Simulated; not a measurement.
# Stack of 2H-CrTe2 under F-SiSi-F chair, unshifted in a perpendicular field, part 2 of 2

What dipole does a perpendicular field induce in the stack of 2H-CrTe2 under F-SiSi-F chair, unshifted, and does the gap follow? A positive field points along +c.

Plane-wave DFT, PBE-D3(BJ), built-in PAW (the session's first sound run).

So far, gap, the smaller of path and mesh (eV): step 3 (atoms held, field 0, start network) 0.204; step 5 (field -0.03 V/Å) 0.209; step 6 (field 0.15 V/Å) 0.179; step 7 (field 0.25 V/Å) 0.165; step 8 (field -0.25 V/Å) 0.216.

### Step 11. Relaxing in the field, field -0.1 V/Å

The opposite sign, again from the field-free geometry; the difference of the two cancels what relaxes without a field.

The input, input.yaml:

```yaml
crystal:
  lattice:
    - [3.6666396229, 0.0, 0.0]
    - [-1.8333198115, 3.17540306, 0.0]
    - [0.0, 0.0, 28.0513468454]
  atoms:
    - { symbol: Te, position: [0.3333333333, 0.6666666667, 0.3208402095] }
    - { symbol: Cr, position: [0.0, 0.0, 0.379528974] }
    - { symbol: Te, position: [0.3333333333, 0.6666666667, 0.4377482035] }
    - { symbol: F, position: [0.6666666667, 0.3333333333, 0.5340740716] }
    - { symbol: Si, position: [0.6666666667, 0.3333333333, 0.5922757722] }
    - { symbol: Si, position: [0.3333333333, 0.6666666667, 0.6214164478] }
    - { symbol: F, position: [0.3333333333, 0.6666666667, 0.6791597905] }
kpoints:
  mp_grid: { grid: [12, 12, 1] }
hamiltonian:
  xc: pbe
  dispersion: d3bj
scf:
  occupations: { method: fermi_dirac, width: 0.05 }
  convergence: { dr2_threshold: 1.0e-10 }
efield:
  axis: 3
  dipole_correction: true
  ramp_position: 0.9383
  ramp_width: 0.0945
  amplitude: -0.1
relax:
  f_tol: 0.001
  max_steps: 60
output:
  write_potential: true
  write_density: true
  volumetric_format: npy
```

Started as:

```bash
$ dft run input.yaml --threads 4 --pin off --max-ram 6144MiB --backend cpu --events-out ev --progress --plain --runs-dir out
```

Run time: 31 s. Hardware: 4 threads of Intel Xeon Platinum 8375C at 2.90GHz (Ice Lake), shared host; peak memory 0.81 GiB.

Hardly anything moved in the relaxation; the energy changed by under 0.2 meV an atom.

Numbers from this step:

* energy at zero smearing: -20228.7466 eV
* dipole along the normal: -0.1463 e·Å

The relaxation took 6 steps and lowered the energy by 5.3e-5 eV; the largest force on the free atoms ends at 8.3e-5 eV/Å.

The dipole is -0.146 e·Å, -0.0718 e·Å from its value without field, and the gap on the mesh 0.219 eV.

### Step 12. Response, atoms relaxed

This step: plane-wave DFT, PBE-D3(BJ), built-in PAW; response to a field along the normal, atoms relaxed.

The same analysis on the two relaxed runs holds the ionic part too; their mesh is coarser, so small differences from the held value can come from that.

This step gave:

| Item | Value |
| --- | --- |
| equivalent conductor thickness p/(ε₀AE) | 11.11 Å |

Dipole of the cell against applied field:

| applied field (V/Å) | dipole of the cell (e·Å) |
| --- | --- |
| -0.1000 | -0.146 |
| 0.1000 | -0.00327 |

Local field over the applied field, running mean. From the potentials at -0.1 and 0.1 V/Å; running mean over 2.5 Å. The local field over applied field by z:

z (Å), local field over applied field and a bar from the least value:
```
      4.5       1.00 ##############################
      5.0       0.99 ##############################
      5.5       0.97 #############################
      6.0       0.93 ############################
      6.5       0.83 #########################
      7.0       0.69 #####################
      7.5       0.55 #################
      8.0       0.34 ###########
      8.5       0.18 ######
      9.0       0.06 ###
      9.5       0.08 ###
     10.0       0.07 ###
     10.5       0.08 ###
     11.0       0.06 ###
     11.5       0.06 ###
     12.0       0.02 ##
     12.5      -0.03 
     13.0       0.01 #
     13.5       0.06 ###
     14.0       0.05 ##
     14.5       0.06 ###
     15.0       0.10 ####
     15.5       0.10 ####
     16.0       0.03 ##
     16.5      -0.01 #
     17.0       0.01 #
     17.5       0.07 ###
     18.0       0.17 ######
     18.5       0.35 ###########
     19.0       0.57 #################
     19.5       0.70 #####################
     20.0       0.80 ########################
     20.5       0.89 ###########################
     21.0       0.96 #############################
     21.5       0.99 ##############################
     22.0       1.00 ##############################
     22.5       1.00 ##############################
     23.0       1.00 ##############################
     23.5       1.00 ##############################
```

Electrons, planar mean, per unit field. The induced electron density by z:

z (Å), induced electron density (e/Å³ per V/Å) and a bar from the least value:
```
      4.5     0.0000 ##################
      5.0     0.0001 ##################
      5.5     0.0001 ##################
      6.0     0.0004 ##################
      6.5     0.0009 ##################
      7.0     0.0020 ###################
      7.5     0.0037 ####################
      8.0     0.0047 ####################
      8.5     0.0104 ########################
      9.0     0.0013 ###################
      9.5    -0.0071 ##############
     10.0     0.0128 #########################
     10.5     0.0216 ##############################
     11.0    -0.0318 
     11.5    -0.0029 ################
     12.0     0.0046 ####################
     12.5    -0.0060 ###############
     13.0    -0.0024 ################
     13.5    -0.0009 #################
     14.0    -0.0009 #################
     14.5    -0.0050 ###############
     15.0     0.0007 ##################
     15.5     0.0030 ####################
     16.0    -0.0013 #################
     16.5    -0.0025 ################
     17.0    -0.0001 ##################
     17.5    -0.0001 ##################
     18.0     0.0004 ##################
     18.5     0.0037 ####################
     19.0     0.0000 ##################
     19.5    -0.0054 ###############
     20.0    -0.0020 #################
     20.5    -0.0005 ##################
     21.0    -0.0001 ##################
     21.5     0.0000 ##################
     22.0     0.0000 ##################
     22.5     0.0000 ##################
```

The induced dipole is that of a conductor 11.11 Å thick.

### Step 13. With spin-orbit coupling, k-mesh 12×12×1

This step: plane-wave DFT, PBE, fully relativistic PAW with spin-orbit coupling.

Heavy atoms split their bands by spin-orbit coupling, so this run uses fully relativistic files and two-component states.

input.yaml, the sections that differ from step 11:

```yaml
kpoints:
  mp_grid: { grid: [12, 12, 1] }
  band_path:
    path: [[0, 0, 0], [0.5, 0, 0], [0.33333333, 0.33333333, 0], [0, 0, 0]]
    npoints: 16
hamiltonian:
  xc: pbe
  pseudopotentials: { kind: paw_fr }
magnetization:
  noncollinear: true
  spin_orbit: true
scf:
  occupations: { method: fermi_dirac, width: 0.05 }
  convergence: { dr2_threshold: 1.0e-09 }
efield:
  axis: 3
  dipole_correction: true
  ramp_position: 0.97
  ramp_width: 0.06
  amplitude: 0
# crystal, output: as in step 11
# relax: removed
```

The job ended after 90 s (4 threads; peak memory 2.7 GiB).

This step gave:

```
energy at zero smearing            : -20232.5361 eV
dipole along the normal            : -0.07653 e·Å
gap along the path                 : 0.1816 eV
smallest direct gap along the path : 0.1816 eV
step between the vacuum levels     : 1.189 eV
ionisation energy, upper face      : 6.124 eV
electron affinity, upper face      : 5.942 eV
ionisation energy, lower face      : 4.934 eV
gap, the smaller of path and mesh  : 0.1816 eV
```

The electronic bands at the labelled points (eV, zero at the Fermi level of the run, which the smearing sets inside the gap):

| point | band 65 | band 66 | band 67 | band 68 | band 69 | band 70 | band 71 | band 72 |
| --- | --- | --- | --- | --- | --- | --- | --- | --- |
| Γ | -0.15 | -0.15 | -0.12 | -0.12 | 0.06 | 0.06 | 2.09 | 2.09 |
| halfway | -0.77 | -0.77 | -0.46 | -0.44 | 0.69 | 0.70 | 0.94 | 0.94 |
| M | -0.83 | -0.83 | -0.61 | -0.61 | 0.40 | 0.40 | 0.50 | 0.50 |
| halfway | -1.01 | -1.00 | -0.43 | -0.35 | 0.30 | 0.31 | 0.75 | 0.78 |
| K | -1.08 | -1.08 | -0.30 | -0.20 | 0.14 | 0.15 | 0.98 | 1.04 |
| halfway | -0.75 | -0.58 | -0.49 | -0.47 | 0.75 | 0.78 | 0.86 | 0.88 |
| Γ | -0.15 | -0.15 | -0.12 | -0.12 | 0.06 | 0.06 | 2.09 | 2.09 |

The gap is 0.18 eV, with the valence edge 6.12 eV and the conduction edge 5.94 eV under the upper vacuum level.

### Step 14. With spin-orbit coupling, k-mesh 12×12×1, field 0.1 V/Å

The same in a field along the normal.

input.yaml, as its differences from that of step 13:

```diff
@@ -15,5 +15,3 @@
   mp_grid: { grid: [12, 12, 1] }
-  band_path:
-    path: [[0, 0, 0], [0.5, 0, 0], [0.33333333, 0.33333333, 0], [0, 0, 0]]
-    npoints: 16
+  band_path: { path: [[0, 0, 0], [0.12, 0, 0]], npoints: 24 }
 hamiltonian:
@@ -30,5 +28,5 @@
   dipole_correction: true
-  ramp_position: 0.97
-  ramp_width: 0.06
-  amplitude: 0
+  ramp_position: 0.9383
+  ramp_width: 0.0945
+  amplitude: 0.1
 output:
```

The job ended after 73 s (4 threads; peak memory 2.7 GiB).

This step gave:

| Property | Result |
| --- | --- |
| energy at zero smearing | -20232.5320 eV |
| dipole along the normal | -0.005956 e·Å |
| gap along the path | 0.1656 eV |
| smallest direct gap along the path | 0.1656 eV |
| gap, the smaller of path and mesh | 0.1656 eV |

The dipole is -0.00596 e·Å, and the gap 0.166 eV.

### Step 15. Spin splitting near the zone centre

This step: plane-wave DFT, PBE, fully relativistic PAW with spin-orbit coupling; spin splitting near the zone centre.

Levels that meet at the zone centre are followed outwards; a split that grows in proportion to k gives the Rashba parameter as ΔE/2k.

Numbers from this step:

```yaml
largest_split_over_2k_that_stays_linear_in_k: 0.2426 eV Å
```

Groups of levels that meet at the zone centre and whose split, tested at two k, grows in proportion to k or stays under 1 meV; groups that fail this test are left out. Spin splitting, by row:

| level at the first point (eV from the Fermi level) | states | split at k = 0.030 1/A (eV) | split over 2k (eV Å) |
| --- | --- | --- | --- |
| -1.599 | 2 | 0 | 0 |
| -0.8431 | 2 | 0 | 0 |
| -0.0977 | 2 | 2.00e-4 | 0 |
| 0.0679 | 2 | 0.0082 | 0.1381 |
| 2.077 | 2 | 0.0056 | 0.09434 |
| 2.164 | 2 | 0.0144 | 0.2426 |

### Step 16. The same run with other settings

This step: plane-wave DFT, PBE-D3(BJ), built-in PAW.

A run with a changed input: it repeats the earlier run at 0.03 V/Å with scf.occupations.method from fermi_dirac to gaussian, scf.occupations.width from 0.05 to 0.005 and basis.ecutrho_ratio to 12.

input.yaml, the sections that differ from step 14:

```yaml
kpoints:
  mp_grid: { grid: [18, 18, 1] }
  band_path:
    path: [[0, 0, 0], [0.5, 0, 0], [0.33333333, 0.33333333, 0], [0, 0, 0]]
    npoints: 16
hamiltonian:
  xc: pbe
  dispersion: d3bj
scf:
  occupations: { method: gaussian, width: 0.005 }
  convergence: { dr2_threshold: 1.0e-10 }
efield:
  axis: 3
  dipole_correction: true
  ramp_position: 0.97
  ramp_width: 0.06
  amplitude: 0.03
basis:
  ecutrho_ratio: 12
# crystal, output: as in step 14
# magnetization: removed
```

The job ended after 22 s (4 threads; peak memory 1.5 GiB).

This step gave:

```yaml
gap_on_the_k_mesh: 0.1970 eV
dipole_along_the_normal: -0.05320 e·Å
gap_along_the_path: 0.1970 eV
smallest_direct_gap_along_the_path: 0.1970 eV
gap_the_smaller_of_path_and_mesh: 0.1970 eV
```

The electronic bands at the labelled points (eV, zero at the Fermi level of the run, which the smearing sets inside the gap):

| point | band 31 | band 32 | band 33 | band 34 | band 35 | band 36 | band 37 | band 38 |
| --- | --- | --- | --- | --- | --- | --- | --- | --- |
| Γ | -0.89 | -0.24 | -0.10 | -0.10 | 0.10 | 2.42 | 2.42 | 2.47 |
| halfway | -1.37 | -1.04 | -0.76 | -0.43 | 0.73 | 0.99 | 1.29 | 1.54 |
| M | -1.59 | -1.02 | -0.95 | -0.59 | 0.43 | 0.53 | 1.41 | 2.44 |
| halfway | -2.39 | -2.34 | -0.98 | -0.37 | 0.33 | 0.79 | 1.73 | 2.54 |
| K | -2.95 | -2.88 | -1.04 | -0.23 | 0.17 | 1.04 | 1.38 | 2.66 |
| halfway | -1.85 | -1.68 | -0.62 | -0.48 | 0.81 | 0.89 | 1.10 | 1.48 |
| Γ | -0.89 | -0.24 | -0.10 | -0.10 | 0.10 | 2.42 | 2.42 | 2.47 |

| quantity | this run | earlier run | difference |
| --- | --- | --- | --- |
| dipole along the normal (e·Å) | -0.05320 | -0.05339 | 1.9e-4 |
| gap along the path (eV) | 0.1970 | 0.1987 | -0.0017 |
| smallest direct gap along the path (eV) | 0.1970 | 0.1987 | -0.0017 |

Nothing in the table moves by 0.01 in its unit (for the dipole 0.5 % and 5e-5 e·Å).

### Step 17. Varying the input

This step: plane-wave DFT, PBE-D3(BJ), built-in PAW, but for the change named below.

An input spoilt on purpose, to show how the run answers: it repeats the earlier run at 0.03 V/Å with magnetization.spin_polarized to many, and scf.max_iter set to 75.

input.yaml, as its differences from that of step 16:

```diff
@@ -22,4 +22,5 @@
 scf:
-  occupations: { method: gaussian, width: 0.005 }
+  occupations: { method: fermi_dirac, width: 0.05 }
   convergence: { dr2_threshold: 1.0e-10 }
+  max_iter: 75
 efield:
@@ -34,3 +35,3 @@
   volumetric_format: npy
-basis:
-  ecutrho_ratio: 12
+magnetization:
+  spin_polarized: many
```

Run time: 0.02 s. Hardware: 4 threads; peak memory 0.031 GiB.

The input was rejected at the start.

The program's message: “Error: YAML parse error: error: line 37 column 19: invalid boolean (strict mode expects true/false)”

The fault put into the input: a value of the wrong type.

### Step 18. Outcome

```
gap without field                                       : 0.204 eV
ionisation energy, upper face                           : 6.14 eV
electron affinity, upper face                           : 5.94 eV
step between the vacuum levels                          : 1.16 eV
equivalent conductor thickness, atoms held              : 11.0 Å
equivalent conductor thickness, atoms relaxed           : 11.1 Å
largest split over 2k that stays linear in k at 0.1 V/Å : 0.243 eV Å
```

The induced dipole equals that of a perfect conductor 10.96 Å thick, while the outer atoms lie 10.05 Å apart; an out-of-plane ε follows only once a thickness t is chosen, by 1 − 1/ε = 10.96 Å / t. The two faces differ: the vacuum level above lies 1.16 eV higher than the one below. The gap goes from 0.20 eV to 0.22 eV at -0.25 V/Å. Letting the atoms follow the field adds 0.15 Å to the equivalent conductor thickness: the ionic part of the response. Semilocal functionals give gaps that are too small, and excitons are not included. The main runs have no spin polarisation; a magnetic state could lie lower and would change these results. The field series itself is without spin-orbit coupling.

[Logs are printed without paths, hosts, clocks, repeated set-up lines and the standing remarks that a program may print on its own settings, such as how far it seeks lower states.]

[Hosts, paths, dates, database ids (printed as entryN), source tags and the programs' standing remarks are cut or masked in the printed files.]

[Maps of the electrostatic potential energy from the program leave out the sawtooth potential of an applied field or a dipole correction, so their vacuum need not be flat; planar profiles and work functions include it.]
